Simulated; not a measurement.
**Quasiparticle gap of MoSSe/WS2 (heterobilayer)**

Aim: the quasiparticle gap of MoSSe/WS2 (heterobilayer), starting from LDA.

Main program and level: unnamed code; LDA, then G0W0 on it, plane waves, PAW.

Report form: the programs' logs are mostly left out.

## (1) The starting structure

The cell holds 6 atoms: 1 Mo, 3 S, 1 Se and 1 W. Cell: a = 3.219 Å, b = 3.219 Å, c = 46.000 Å, α = 90.0°, β = 90.0°, γ = 120.0°. It derives from Mo1S1Se1. Regions: layer 1 (MoSSe), 3 atoms (1 Mo, 1 S and 1 Se); layer 2 (WS2), 3 atoms (1 W and 2 S). Vacuum lies along c.

The start is a generated structure, not a measured one. Spin-orbit coupling is left out unless a step names it. The Coulomb interaction is cut off across the vacuum.

The logs state that the PAW files were generated under PBE.

## (2) Relaxation

The structure is relaxed first.

This step: DFT, LDA, plane waves, PAW; PAW set soft_1.

input.yaml reads:

```yaml
crystal:
  lattice:
    - [3.21875, 0.0, 0.0]
    - [-1.609375, 2.7875192684, 0.0]
    - [0.0, 0.0, 46.0]
  atoms:
    - { symbol: Mo, position: [0.3333333333, 0.6666666667, 0.4332608696] }
    - { symbol: S, position: [0.6666666667, 0.3333333333, 0.4684782609] }
    - { symbol: Se, position: [0.6666666667, 0.3333333333, 0.3980434783] }
    - { symbol: W, position: [0.0, 0.0, 0.5678260869] }
    - { symbol: S, position: [0.3333333333, 0.6666666667, 0.6019565217] }
    - { symbol: S, position: [0.3333333333, 0.6666666667, 0.5336956521] }
  periodic: [true, true, false]
kpoints:
  mp_grid: { grid: [9, 9, 1] }
hamiltonian:
  xc: lda
  pseudopotentials: { kind: paw, paw: { folder: soft_1 }, xc_functional: pbe }
scf:
  occupations: { method: fermi_dirac, width: 0.02 }
relax:
  f_tol: 0.01
  max_steps: 100
  cell: {}
```

Started as:

```
dft run input.yaml --threads 2 --pin off --max-ram 92160MiB --backend cuda --events-out ev --progress --plain --runs-dir out --devices 1 --max-vram 13GiB
```

Elapsed: 29 s, on 1 × NVIDIA H100 80GB HBM3 (shared by 6 runs) with 2 threads of AMD EPYC 7R13 (Zen 3), shared host; peak memory 1.1 GiB.

The steps of the relaxation:

```
step  energy less that of the first step (eV)  largest force component (eV/Å)  volume (Å³)
   1                                   0.0000                          2.3531       412.73
   2                                  -0.1907                          0.9092       388.41
   3                                  -0.2272                          0.0785       398.29
   4                                  -0.2290                          0.0670       396.92
   5                                  -0.2294                          0.0210       396.54
   6                                  -0.2294                          0.0034       396.54
  7*                                  -0.2283                          0.0035       396.54
```

Relaxation steps marked * repeat the geometry before them on a plane-wave basis chosen anew for their cell, so energy and pressure can jump there.

The run keeps the 6 symmetry operations that it works with, so distortions that break them were not tested.

```
cell as run  before  after  change
      a (Å)   3.219  3.155  -2.0 %
      b (Å)   3.219  3.155  -2.0 %
```

The atoms that moved most (Å, along periodic axes as changes of fractional coordinates times the final cell, across vacuum about the mean position):

```
atom     dx     dy      dz  length
 Mo1  0.000  0.000   0.135   0.135
  S5  0.000  0.000  -0.098   0.098
  W4  0.000  0.000  -0.078   0.078
  S6  0.000  0.000  -0.059   0.059
 Se3  0.000  0.000   0.055   0.055
  S2  0.000  0.000   0.045   0.045
```

Final coordinates:

```xyz
6
Lattice="3.1550 0.0000 0.0000 -1.5775 2.7323 0.0000 0.0000 0.0000 46.0000" Properties=species:S:1:pos:R:3
Mo    0.0000    1.8215   20.0647
S     1.5775    0.9108   21.5949
Se    1.5775    0.9108   18.3653
W     0.0000    0.0000   26.0420
S     0.0000    1.8215   27.5920
S     0.0000    1.8215   24.4913
```

The program's warnings for this run: band table not solved further.

## (3) Bands along the symmetry lines

Levels along a band path and on the mesh show where this functional puts the band edges.

The cell differs from the one that the last finished run ended in (c 46.000 → 41.700 Å).

input.yaml reads:

```yaml
crystal:
  lattice:
    - [3.1550065893, 0.0, 0.0]
    - [-1.5775032947, 2.7323158554, 0.0]
    - [0.0, 0.0, 41.7]
  atoms:
    - { symbol: Mo, position: [0.3333333333, 0.6666666667, 0.4301214285] }
    - { symbol: S, position: [0.6666666667, 0.3333333333, 0.4668163373] }
    - { symbol: Se, position: [0.6666666667, 0.3333333333, 0.3893680195] }
    - { symbol: W, position: [0.0, 0.0, 0.5734614976] }
    - { symbol: S, position: [0.3333333333, 0.6666666667, 0.6106319805] }
    - { symbol: S, position: [0.3333333333, 0.6666666667, 0.5362741724] }
  periodic: [true, true, false]
kpoints:
  mp_grid: { grid: [9, 9, 1] }
  band_path:
    path:
      - [0, 0, 0]
      - [0.5, 0, 0]
      - [0.3333333333333, 0.3333333333333, 0]
      - [0, 0, 0]
    npoints: 10
hamiltonian:
  xc: lda
  pseudopotentials: { kind: paw, paw: { folder: soft_1 }, xc_functional: pbe }
scf:
  occupations: { method: fermi_dirac, width: 0.02 }
  n_extra_bands: 6
output:
  eigenvalues: true
  forces: true
  stress: true
  write_density: true
  write_potential: true
  elf: true
  volumetric_format: npy
```

Run time: 7.7 s. Hardware: 1 × NVIDIA H100 80GB HBM3 (shared by 6 runs) with 2 threads; peak memory 1.1 GiB; 10 s of CPU time.

Numbers from this step:

* filled bands: 31
* gap: 0.8764 eV
* valence top at: Γ
* conduction bottom at: k = (0.167, 0.167, 0.000)
* least direct gap: 1.578 eV
* cell height: 41.7 Å
* thickness between outer atoms: 9.227 Å
* ionisation potential (top face): 5.463 eV
* electron affinity (top face): 4.587 eV

Over mesh and path the gap is 0.876 eV, from k = Γ to k = (0.167, 0.167, 0.000). The least direct gap found is 1.578 eV, at k = (0.333, 0.333, 0.000). On the 9×9×1 mesh alone the same run gives 0.947 eV, so that mesh misses an edge of LDA: 0.947 − 0.876 = +0.071 eV. The program's warnings for this run: xc potential rough in thin density.

The electronic bands at the labelled points (eV, zero at the top of the highest nominally filled band):

```
  point  band 28  band 29  band 30  band 31  band 32  band 33  band 34  band 35
      Γ    -1.89    -1.89    -1.04     0.00     2.24     2.24     2.45     2.45
halfway    -2.12    -2.02    -1.56    -1.34     1.13     1.73     1.86     2.13
      M    -1.75    -1.52    -1.38    -1.35     1.60     1.92     2.40     2.88
halfway    -2.81    -2.55    -1.05    -0.93     1.45     2.07     2.24     2.55
      K    -3.05    -2.78    -0.80    -0.52     1.06     1.32     1.93     2.53
halfway    -1.97    -1.78    -1.41    -1.39     0.88     1.56     1.70     1.99
      Γ    -1.89    -1.89    -1.04     0.00     2.24     2.24     2.45     2.45
```

Valence density in the ca plane at fractional y = 0.667, with atoms of Mo and S within 0.2 Å of it. It is the smooth field of the valence electrons, not physical close to the nuclei.

Values in e/Å³, 5 rows by 16 columns, each cell a mean:
```
0.0 0.0 0.0 0.0 0.0 0.0 0.2 0.6 0.3 0.3 0.5 0.2 0.1 0.2 0.5 0.6
0.0 0.0 0.0 0.0 0.0 0.0 0.2 0.4 0.5 0.6 0.4 0.2 0.1 0.5 0.5 0.5
0.0 0.0 0.0 0.0 0.0 0.0 0.1 0.3 2.6 3.3 0.3 0.1 0.4 0.9 0.6 0.5
0.0 0.0 0.0 0.0 0.0 0.0 0.1 0.2 3.4 4.3 0.3 0.1 0.5 0.8 0.6 0.5
0.0 0.0 0.0 0.0 0.0 0.0 0.1 0.4 0.9 1.2 0.3 0.1 0.2 0.7 0.5 0.5
```
Columns run along c (16.0 Å, from fractional 0.22 to 0.60 of the cell), rows up along a (3.2 Å). Atoms in or near the plane, at fractional coordinates: Mo at (0.43, 0.33), S at (0.54, 0.33).

ELF in the ca plane at fractional y = 0.667, with atoms of Mo and S within 0.2 Å of it. It is the smooth field of the valence electrons, not physical close to the nuclei.

Values, 5 rows by 16 columns, each cell a mean:
```
0.00 0.00 0.00 0.08 0.54 0.72 0.57 0.28 0.64 0.72 0.13 0.20 0.22 0.32 0.23 0.19
0.00 0.00 0.00 0.05 0.37 0.63 0.46 0.29 0.51 0.57 0.16 0.57 0.49 0.24 0.51 0.58
0.00 0.00 0.00 0.01 0.07 0.26 0.36 0.64 0.34 0.18 0.38 0.69 0.61 0.29 0.61 0.73
0.00 0.00 0.00 0.00 0.03 0.16 0.37 0.63 0.35 0.11 0.44 0.58 0.51 0.31 0.49 0.64
0.00 0.00 0.00 0.02 0.23 0.52 0.39 0.42 0.41 0.43 0.22 0.75 0.64 0.24 0.66 0.77
```
Columns run along c (16.0 Å, from fractional 0.26 to 0.64 of the cell), rows up along a (3.2 Å). Atoms in or near the plane, at fractional coordinates: Mo at (0.43, 0.33), S at (0.61, 0.33), S at (0.54, 0.33).

## (4) The quasiparticle correction

G0W0 replaces the xc potential by a self-energy built once from the orbitals of the start. Levels are corrected in the window of bands that the input names, at points of the mesh.

This step: G0W0 on LDA, plane waves, PAW; PAW set soft_1.

input.yaml, the sections that differ from step 3:

```yaml
kpoints:
  mp_grid: { grid: [9, 9, 1] }
scf:
  occupations: { method: fixed }
  convergence: { dr2_threshold: 1.0e-10 }
gw:
  n_empty_bands: 530
  ecut_chi: 75.0
  qp_bands: [v2, c2]
  qp_kpoints: band_edges
  screening: { model: contour_deformation }
# crystal, hamiltonian: as in step 3
# output: removed
```

Run time: 1.8 min. Hardware: 1 × NVIDIA H100 80GB HBM3 (shared by 6 runs) with 2 threads; peak memory 2.8 GiB.

Numbers from this step:

```
bands summed                                    : 561
plane waves in the screening matrix             : 515
q-points in the mesh                            : 81
G0W0 gap over the corrected points              : 1.572 eV
k of the valence top                            : 0, 0, 0
k of the conduction bottom                      : 0.1111, 0.2222, 0
starting gap on the mesh                        : 0.9476 eV
Z at the valence top                            : 0.7444
Z at the conduction bottom                      : 0.7431
least direct G0W0 gap over the corrected points : 2.304 eV
```

Over 11 of 12 irreducible mesh points the G0W0 gap is 1.572 eV, from k = Γ to k = (0.111, 0.222, 0.000). The LDA gap of this run on the mesh is 0.948 eV. The two states that bound the G0W0 gap lie that far apart at the start, so the correction of the gap is 1.572 − 0.948 = +0.624 eV. The program's warnings for this run: eigensolver not converged; metallic iterate.

Labels follow the order of the start: v1 is the top filled band, c1 the lowest empty one; levels that stay degenerate share a row, the window can cut a multiplet, doubted levels are not marked in this list, bands outside the window were not corrected, and the list may be a part of the corrected levels. The levels before and after the correction (eV, zero at the valence-band top of each column):

```
           conduction bottom  valence top
Kohn-Sham               0.95         0.00
     G0W0               1.57         0.00
```

```
                        level  occupation  energy (eV)
Kohn-Sham                Γ v2           2       -1.044
Kohn-Sham                Γ v1           2        0.000
Kohn-Sham             Γ c1-c2           0        2.236
Kohn-Sham  (0.111 0.222 0) v2           2       -1.484
Kohn-Sham  (0.111 0.222 0) v1           2       -1.419
Kohn-Sham  (0.111 0.222 0) c1           0        0.948
Kohn-Sham  (0.111 0.222 0) c2           0        1.637
     G0W0                Γ v2           2       -1.094
     G0W0                Γ v1           2        0.000
     G0W0             Γ c1-c2           0        2.887
     G0W0  (0.111 0.222 0) v2           2       -1.511
     G0W0  (0.111 0.222 0) v1           2       -1.450
     G0W0  (0.111 0.222 0) c1           0        1.572
     G0W0  (0.111 0.222 0) c2           0        2.287
```

The parts of the quasiparticle energy for the two states that bound the G0W0 gap, in eV on the run's own scale (QP = start + Σx + Σc − Vxc, with Σc at the quasiparticle energy):

```
             edge                      k  band   start       Σx      Σc      Vxc      Z      QP
      valence top                      Γ    31  −5.073  −19.177   0.677  −18.638  0.744  −4.935
conduction bottom  (0.111, 0.222, 0.000)    32  −4.125  −13.530  −3.661  −17.953  0.743  −3.363
```

## (5) Spin-orbit coupling

This run has two-component orbitals with spin-orbit coupling.

This step: DFT, LDA with spin-orbit coupling, plane waves, PAW; PAW set soft_1.

Changes to input.yaml since step 4:

```diff
@@ -15,13 +15,21 @@
   mp_grid: { grid: [9, 9, 1] }
+  band_path:
+    path:
+      - [0.0, 0.0, 0.0]
+      - [0.5, 0.0, 0.0]
+      - [0.3333333333, 0.3333333333, 0.0]
+      - [0.1666666667, 0.1666666667, 0.0]
+    npoints: 1
 hamiltonian:
   xc: lda
-  pseudopotentials: { kind: paw, paw: { folder: soft_1 }, xc_functional: pbe }
+  pseudopotentials: { kind: paw_fr, paw: { folder: soft_1 }, xc_functional: pbe }
 scf:
-  occupations: { method: fixed }
-  convergence: { dr2_threshold: 1.0e-10 }
-gw:
-  n_empty_bands: 530
-  ecut_chi: 75.0
-  qp_bands: [v2, c2]
-  qp_kpoints: band_edges
-  screening: { model: contour_deformation }
+  occupations: { method: fermi_dirac, width: 0.02 }
+  n_extra_bands: 12
+magnetization:
+  noncollinear: true
+  spin_orbit: true
+output:
+  eigenvalues: true
+  forces: true
+  stress: true
```

The job ended after 12 s (1 × NVIDIA H100 80GB HBM3 (shared by 6 runs) with 2 threads; peak memory 1.2 GiB; 16 s of CPU time).

This step gave:

```
gap                             : 0.8556 eV
valence top at                  : Γ
conduction bottom at            : k = (0.167, 0.167, 0.000)
least direct gap                : 1.346 eV
cell height                     : 41.7 Å
thickness between outer atoms   : 9.227 Å
ionisation potential (top face) : 5.450 eV
electron affinity (top face)    : 4.594 eV
```

Over mesh and listed points the gap is 0.856 eV, from k = Γ to k = (0.167, 0.167, 0.000). The least direct gap found is 1.346 eV, at k = (0.333, 0.333, 0.000). On the 9×9×1 mesh alone the same run gives 0.921 eV, so that mesh misses an edge of LDA+SOC: 0.921 − 0.856 = +0.065 eV. LDA+SOC against LDA: 0.856 − 0.876 = −0.020 eV, with the same mesh, set of files (read in its fully relativistic form for the spin-orbit run) and cutoff, and both edges at the same k points. The spin-orbit run sees mesh and listed points alone, so its gap is an upper bound: the coupling can move an edge off these points, the more so as this crystal has no centre of inversion, and the change over the zone, its sign included where it is small, is not known.

## (6) The runs together

Each gap is the least one over the points named; times are wall times on shared hosts, not benchmarks. A G0W0 time includes the run's own self-consistent start. Runs with listed points see these and the mesh alone, so an edge that moves elsewhere is missed. Rows marked * are further runs, not shown as steps, whose inputs differ from the G0W0 step on the same start in the columns given; solver thresholds can differ too.

```
    level   mesh       files, cutoff  bands summed, screening                            points  gap (eV)  valence top      conduction bottom  least direct gap (eV)     time
      LDA  9×9×1  soft_1 PAW, 420 eV                        -                     mesh and path     0.876            Γ  (0.167, 0.167, 0.000)                  1.578    7.7 s
  LDA+SOC  9×9×1  soft_1 PAW, 420 eV                        -            mesh and listed points     0.856            Γ  (0.167, 0.167, 0.000)                  1.346     12 s
G0W0@LDA*  9×9×1  soft_1 PAW, 420 eV               245, 41 eV  11 of 12 irreducible mesh points     1.524            Γ  (0.111, 0.222, 0.000)                  2.335     53 s
 G0W0@LDA  9×9×1  soft_1 PAW, 420 eV               561, 75 eV  11 of 12 irreducible mesh points     1.572            Γ  (0.111, 0.222, 0.000)                  2.304  1.8 min
```

## (7) What came out

| Property | Result |
| --- | --- |
| LDA gap over mesh and path | 0.876 eV, from k = Γ to k = (0.167, 0.167, 0.000) |
| G0W0@LDA gap over 11 of 12 irreducible mesh points | 1.572 eV, from k = Γ to k = (0.111, 0.222, 0.000) |
| LDA+SOC gap over mesh and listed points | 0.856 eV |
| GW settings | 9×9×1 mesh, 530 empty bands, screening to 75 eV, PAW set soft_1 files |
| known limits | finite bands, screening cutoff and k mesh; no spin-orbit coupling in G0W0 |

What this shows: Over 11 of 12 irreducible mesh points the G0W0 gap is 1.572 eV, from k = Γ to k = (0.111, 0.222, 0.000). The LDA gap of this run on the mesh is 0.948 eV. The two states that bound the G0W0 gap lie that far apart at the start, so the correction of the gap is 1.572 − 0.948 = +0.624 eV. The valence state moves by −4.935 − (−5.073) = +0.138 eV and the conduction state by −3.363 − (−4.125) = +0.762 eV, on the run's own scale; with 245 bands the edge states move by +0.485 and +1.061 eV, so the split between the edges depends on the bands and cutoff. Over mesh and path, LDA puts the conduction bottom at k = (0.167, 0.167, 0.000), where no G0W0 correction was computed. The G0W0 gap over the whole zone is therefore not known from this run; at its settings it can only be equal to or under the 1.572 eV found, and no correction is carried over from another point. For the start itself the gap is 0.876 eV over mesh and path and 0.948 eV on the mesh of the G0W0 run. From 245 bands and 41 eV to 561 bands and 75 eV the gap moves by 1.572 − 1.524 = +0.048 eV; bands and screening cutoff rise together, so their parts are not told apart. Two runs can't test a law of convergence, so the limit is not known. LDA+SOC against LDA: 0.856 − 0.876 = −0.020 eV, with the same mesh, set of files (read in its fully relativistic form for the spin-orbit run) and cutoff, and both edges at the same k points. The spin-orbit run sees mesh and listed points alone, so its gap is an upper bound: the coupling can move an edge off these points, the more so as this crystal has no centre of inversion, and the change over the zone, its sign included where it is small, is not known. What spin-orbit coupling does to the G0W0 levels was not computed, so no sum with the G0W0 gap is formed. For the G0W0 step: the program's warnings for this run: eigensolver not converged; metallic iterate. For the further run with 245 bands on the 9×9×1 mesh, the program warns: metallic iterate. The G0W0 runs are scalar-relativistic. No pair of G0W0 runs that differ in the mesh alone is shown (9×9×1 is a supercell whose nearest images lie 28 Å apart), so the error from the mesh is not known here. G0W0 is shown with one set of atomic data (soft_1 PAW), so the error from the files is not known here.

[Paths, hosts, dates, memory and timing lines, banners, echoed tables and standing remarks are left out of the program output.]

[Logs are printed without paths, hosts, clocks, repeated set-up lines and the standing remarks that a program may print on its own settings, such as how far it seeks lower states.]

[Runs of the session that timed out or met a known fault of the program may be left out.]

[Cells called generated may have been cut or substituted from an entry of the Crystallography Open Database or the Materials Project.]

[Hosts, paths, dates, database ids (printed as entryN), source tags and the programs' standing remarks are cut or masked in the printed files.]
